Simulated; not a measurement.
Records of electronic-structure calculations. Some values are withheld and marked by numbers in brackets.

```
! title: Simulated STM of V monolayer on Hf(0001), started ferromagnetic
! method: plane-wave DFT, PBE, built-in PAW; Tersoff-Hamann images (and 1 further level or step)
! program: unnamed code
! settings of one run: cutoff 420 eV, 12×24×1 k-mesh, Fermi-Dirac occupations, smearing width 0.05 eV, collinear spin, surface V monolayer on Hf(0001), started ferromagnetic, biases (-0.05, -0.4, -1.2, 0.05, 0.4, 1.2) V, heights (3, 5) Å, PAW set soft 2, starting moments 0 0 0 0 0 0 0 0 3 3 μB
! cost: 4 runs, 29 min in all on 4 threads of Intel Xeon 6975P-C (Granite Rapids), shared host (the runs of this entry)
! notes: In doubt: warnings of the run leave room for a lower electronic state (in some of the runs), so energies may not be the lowest and differences between runs may mislead. The program’s warnings: moment headroom below auto, other magnetic order and slots ram shed. The in-plane cell was held at the value typed in, not relaxed. Spin-orbit coupling is left out, which matters for the bands of elements this heavy. The program flags that a lower electronic or magnetic state may exist in some of these runs, so differences between them are in doubt.
! work function: 3.51 eV
! filled states, sample bias -0.05 V, setpoint the mean density at 3 Å: corrugation 0.15 Å, highest over V
! filled states, sample bias -0.05 V, setpoint the mean density at 5 Å: corrugation 0.0100 Å, too flat to name a site
! filled states, sample bias -0.4 V, setpoint the mean density at 3 Å: [1]
! filled states, sample bias -0.4 V, setpoint the mean density at 5 Å: corrugation 0.010 Å, highest over Hf
! filled states, sample bias -1.2 V, setpoint the mean density at 3 Å: corrugation 0.11 Å, highest over Hf
! filled states, sample bias -1.2 V, setpoint the mean density at 5 Å: corrugation 0.019 Å, highest over Hf
! empty states, sample bias +0.05 V, setpoint the mean density at 3 Å: corrugation 0.14 Å, highest over V
! empty states, sample bias +0.05 V, setpoint the mean density at 5 Å: corrugation 0.010 Å, highest over V
! empty states, sample bias +0.4 V, setpoint the mean density at 3 Å: corrugation 0.094 Å, highest over V
! empty states, sample bias +0.4 V, setpoint the mean density at 5 Å: corrugation 0.0079 Å, too flat to name a site
! empty states, sample bias +1.2 V, setpoint the mean density at 3 Å: corrugation 0.031 Å, highest over V
! empty states, sample bias +1.2 V, setpoint the mean density at 5 Å: corrugation 0.0028 Å, too flat to name a site
CELL_PARAMETERS angstrom
6.40000 0.00000 0.00000
1.60000 2.77128 0.00000
0.00000 0.00000 26.93388
ATOMIC_POSITIONS crystal
Hf 0.00000 0.00000 0.31559
Hf 0.50000 0.00000 0.31559
Hf 0.33333 0.66667 0.40957
Hf 0.83333 0.66667 0.40957
Hf 0.00000 0.00000 0.50366
Hf 0.50000 0.00000 0.50366
Hf 0.33333 0.66667 0.60169
Hf 0.83333 0.66667 0.60169
V 0.00000 0.00000 0.67797
V 0.50000 0.00000 0.67797
```

**Question.** What are the withheld values?

[1] filled states, sample bias -0.4 V, setpoint the mean density at 3 Å (V monolayer on Hf(0001), started ferromagnetic): corrugation 0.10 Å, highest over Hf. Windows of 0.1 eV or less hold few states of the mesh, so their images are sensitive to sampling.

[Logs are printed without paths, hosts, clocks, repeated set-up lines and the standing remarks that a program may print on its own settings, such as how far it seeks lower states.]

[Hosts, paths, dates, database ids (printed as entryN), source tags and the programs' standing remarks are cut or masked in the printed files.]
